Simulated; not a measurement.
# Changed inputs in constrained RPA: IrSe2 (1T sheet)

Wanted: the sensitivity and cost of U and J for IrSe2 (1T sheet).

Program: an electronic-structure code. Level of theory: constrained RPA on PBE, plane waves, PAW. Results are calculated unless marked as measured.

Report form: the programs' logs are mostly left out.

## 1. Starting point

The cell holds 3 atoms: 1 Ir and 2 Se. Cell: a = 3.696 Å, b = 3.696 Å, c = 29.947 Å, α = 90.0°, β = 90.0°, γ = 120.0°. Vacuum lies along c.

The structure was relaxed with PBE. The structure was generated from a model, not taken from a measurement. The runs that relaxed it are not among those shown. The program's search for lower electronic states was switched off, so nothing shows that the state found is the lowest. Spin-orbit coupling is left out unless a step names it. The default PAW set here is soft_2. Its files were made with PBE. The Coulomb interaction is cut off across the vacuum.

## 2. Base: Ir t2g + anion p, bands v9 to v1, 6×6×1 mesh, medium accuracy

Constrained RPA screens the interaction with every transition except those inside the target bands, which a later many-body model would treat itself.

Contents of input.yaml:

```yaml
crystal:
  lattice:
    - [0.0, -2.61333782, 2.61333782]
    - [2.61333782, 0.0, -2.61333782]
    - [17.28985399, 17.28985399, 17.28985399]
  atoms:
    - { symbol: Ir, position: [0.0, 0.0, 0.3184544851] }
    - { symbol: Se, position: [0.3333333333, 0.6666666667, 0.3623016415] }
    - { symbol: Se, position: [0.6666666667, 0.3333333333, 0.2746073286] }
  periodic: [true, true, false]
kpoints:
  mp_grid: { grid: [6, 6, 1] }
hamiltonian:
  xc: pbe
scf:
  occupations: { method: gaussian, width: 0.08 }
  n_extra_bands: 19
  max_iter: 150
  lower_state_search: "off"
output:
  crpa:
    kmesh: [6, 6, 1]
    target_bands: [v9, v1]
    projections:
      - { species: Ir, l: d, shell: 5, orbitals: [dxz, dyz, dxy] }
      - { species: Se, l: p, shell: 4 }
  local_orbitals:
    kmesh: [12, 12, 1]
    orbitals:
      - { species: Ir, l: d, shell: 5, orbitals: [dxz, dyz, dxy] }
      - { species: Se, l: p, shell: 4 }
    window: { bands: [v9, v1] }
    seedname: lo
```

Started as:

```
$ dft run input.yaml --threads 4 --pin off --max-ram 14745MiB --backend cpu --events-out ev --progress --plain --runs-dir out
```

Elapsed: 12 min, on 4 threads of Arm Neoverse V1, shared host; peak memory 2.2 GiB.

This step gave:

```
U                                                 : 3.529 eV
U prime (inter-orbital)                           : 2.682 eV
J                                                 : 0.4055 eV
bare V                                            : 14.21 eV
bare J                                            : 0.5842 eV
stated bound on U                                 : 0.006532 eV
U over bare V                                     : 0.2484
electrons in the window                           : 17.00
head of the constrained inverse dielectric matrix : 0.5694
least eigenvalue of the projection's overlap      : 0.3094
target functions                                  : 9
bands in the sums                                 : 50
r.m.s. miss of the model bands                    : 0.001025 eV
width of the target bands                         : 6.413 eV
weight of the projected orbitals in the window    : 0.9443
```

On the Ir t2g shell, screening brings the on-site interaction from 14.2 eV down to U = 3.53 eV.

## 3. Changed: 3×3×1 mesh

Edit input.yaml of step 2 so:

```diff
@@ -21,3 +21,3 @@
   crpa:
-    kmesh: [6, 6, 1]
+    kmesh: [3, 3, 1]
     target_bands: [v9, v1]
@@ -26,8 +26 @@
       - { species: Se, l: p, shell: 4 }
-  local_orbitals:
-    kmesh: [12, 12, 1]
-    orbitals:
-      - { species: Ir, l: d, shell: 5, orbitals: [dxz, dyz, dxy] }
-      - { species: Se, l: p, shell: 4 }
-    window: { bands: [v9, v1] }
-    seedname: lo
```

Wall time 99 s (4 threads); peak memory 2 GiB.

This step gave:

```
U                                                 : 3.661 eV
U prime (inter-orbital)                           : 2.810 eV
J                                                 : 0.4077 eV
bare V                                            : 14.27 eV
bare J                                            : 0.5847 eV
stated bound on U                                 : 0.007927 eV
U over bare V                                     : 0.2565
electrons in the window                           : 17
head of the constrained inverse dielectric matrix : 0.5723
least eigenvalue of the projection's overlap      : 0.3094
target functions                                  : 9
bands in the sums                                 : 50
width of the target bands                         : 6.413 eV
weight of the projected orbitals in the window    : 0.9443
```

On the Ir t2g shell, screening brings the on-site interaction from 14.3 eV down to U = 3.66 eV.

## 4. Changed: sums over states on smooth products

Edit input.yaml of step 3 so:

```diff
@@ -21,3 +21,3 @@
   crpa:
-    kmesh: [3, 3, 1]
+    kmesh: [6, 6, 1]
     target_bands: [v9, v1]
@@ -26 +26,5 @@
       - { species: Se, l: p, shell: 4 }
+    accuracy: sum_over_states
+    pair_densities: pseudo
+    n_empty_bands: 50
+    ecut_chi: 136
```

Wall time 50 s (4 threads); peak memory 1 GiB.

This variant gives U = 3.72 eV against 3.53 eV. It is a finite sum over empty states with no bound on its error and stays out of the table below.

## 5. Changed: sums over states

Edit input.yaml of step 4 so:

```diff
@@ -27,4 +27,3 @@
     accuracy: sum_over_states
-    pair_densities: pseudo
     n_empty_bands: 50
-    ecut_chi: 136
+    ecut_chi: 70
```

Elapsed: 54 s, on 4 threads; peak memory 1.1 GiB.

This variant gives U = 3.57 eV against 3.53 eV. It is a finite sum over empty states with no bound on its error and stays out of the table below.

## 6. Changed: strain -3%

The cell differs from the one that the last finished run ended in (a 3.696 → 3.585 Å, b 3.696 → 3.585 Å).

Edit input.yaml of step 5 so:

```diff
@@ -2,4 +2,4 @@
   lattice:
-    - [0.0, -2.61333782, 2.61333782]
-    - [2.61333782, 0.0, -2.61333782]
+    - [0.0, -2.5349376854, 2.5349376854]
+    - [2.5349376854, 0.0, -2.5349376854]
     - [17.28985399, 17.28985399, 17.28985399]
@@ -26,4 +26,8 @@
       - { species: Se, l: p, shell: 4 }
-    accuracy: sum_over_states
-    n_empty_bands: 50
-    ecut_chi: 70
+  local_orbitals:
+    kmesh: [12, 12, 1]
+    orbitals:
+      - { species: Ir, l: d, shell: 5, orbitals: [dxz, dyz, dxy] }
+      - { species: Se, l: p, shell: 4 }
+    window: { bands: [v9, v1] }
+    seedname: lo
```

Run time: 11 min. Hardware: 4 threads; peak memory 2.2 GiB.

Numbers from this step:

```
U                                                 : 3.610 eV
U prime (inter-orbital)                           : 2.763 eV
J                                                 : 0.4060 eV
bare V                                            : 14.20 eV
bare J                                            : 0.5839 eV
stated bound on U                                 : 0.006116 eV
U over bare V                                     : 0.2542
electrons in the window                           : 17.00
head of the constrained inverse dielectric matrix : 0.5724
least eigenvalue of the projection's overlap      : 0.2986
target functions                                  : 9
bands in the sums                                 : 50
r.m.s. miss of the model bands                    : 0.001353 eV
width of the target bands                         : 6.929 eV
weight of the projected orbitals in the window    : 0.9430
```

On the Ir t2g shell, screening brings the on-site interaction from 14.2 eV down to U = 3.61 eV.

## 7. Changed: LDA

This step: constrained RPA on LDA, plane waves, PAW.

input.yaml, the sections that differ from step 6:

```yaml
crystal:
  lattice:
    - [0.0, -2.61333782, 2.61333782]
    - [2.61333782, 0.0, -2.61333782]
    - [17.28985399, 17.28985399, 17.28985399]
  atoms:
    - { symbol: Ir, position: [0.0, 0.0, 0.3184544851] }
    - { symbol: Se, position: [0.3333333333, 0.6666666667, 0.3623016415] }
    - { symbol: Se, position: [0.6666666667, 0.3333333333, 0.2746073286] }
  periodic: [true, true, false]
hamiltonian:
  xc: lda
output:
  crpa:
    kmesh: [6, 6, 1]
    target_bands: [v9, v1]
    projections:
      - { species: Ir, l: d, shell: 5, orbitals: [dxz, dyz, dxy] }
      - { species: Se, l: p, shell: 4 }
# kpoints, scf: as in step 6
```

It took 12 min on 4 threads; peak memory 2.2 GiB.

Numbers from this step:

```yaml
u: 3.465 eV
u_prime_inter_orbital: 2.623 eV
j: 0.4027 eV
bare_v: 14.15 eV
bare_j: 0.5813 eV
stated_bound_on_u: 0.006304 eV
u_over_bare_v: 0.2448
electrons_in_the_window: 17.00
head_of_the_constrained_inverse_dielectric_matrix: 0.5620
least_eigenvalue_of_the_projection_s_overlap: 0.3056
target_functions: 9
bands_in_the_sums: 50
width_of_the_target_bands: 6.439 eV
weight_of_the_projected_orbitals_in_the_window: 0.9438
```

On the Ir t2g shell, screening brings the on-site interaction from 14.2 eV down to U = 3.46 eV.

## 8. Side by side

Times are wall times on 4 threads of Arm Neoverse V1, shared host, good to a factor of about two.

```
          run  bare V (eV)  U (eV)  J (eV)  bound on U (eV)  width (eV)    time
target window        14.21   3.529   0.406           0.0065        6.41  12 min
   3×3×1 mesh        14.27   3.661   0.408           0.0079        6.41    99 s
   strain -3%        14.20   3.610   0.406           0.0061        6.93  11 min
          LDA        14.15   3.465   0.403           0.0063        6.44  12 min
```

## 9. Outcome

- target window: U 3.53 eV, J 0.41 eV
- 3×3×1 mesh: U 3.66 eV, J 0.41 eV
- strain -3%: U 3.61 eV, J 0.41 eV
- LDA: U 3.46 eV, J 0.40 eV

In words: 3×3×1 mesh moves U by +0.13 eV at 0.14 times the time. Strain -3% moves U by +0.08 eV. LDA moves U by −0.06 eV. The printed bound covers the solver alone, not the mesh, and no denser mesh than the base was run. The parent state is non-magnetic and the interaction static (zero frequency); U depends on the window and the orbitals, so it belongs to this model alone. Spin-orbit coupling, which is strong for atoms this heavy, is left out. A window that holds the anion p bands defines a model with explicit ligands; its U belongs to that model and is not the U of DFT+U.

[Paths, hosts, dates, memory and timing lines, banners, echoed tables and standing remarks are left out of the program output.]

[Logs are printed without paths, hosts, clocks, repeated set-up lines and the standing remarks that a program may print on its own settings, such as how far it seeks lower states.]

[Runs of the session that timed out or met a known fault of the program may be left out.]

[Hosts, paths, dates, database ids (printed as entryN), source tags and the programs' standing remarks are cut or masked in the printed files.]
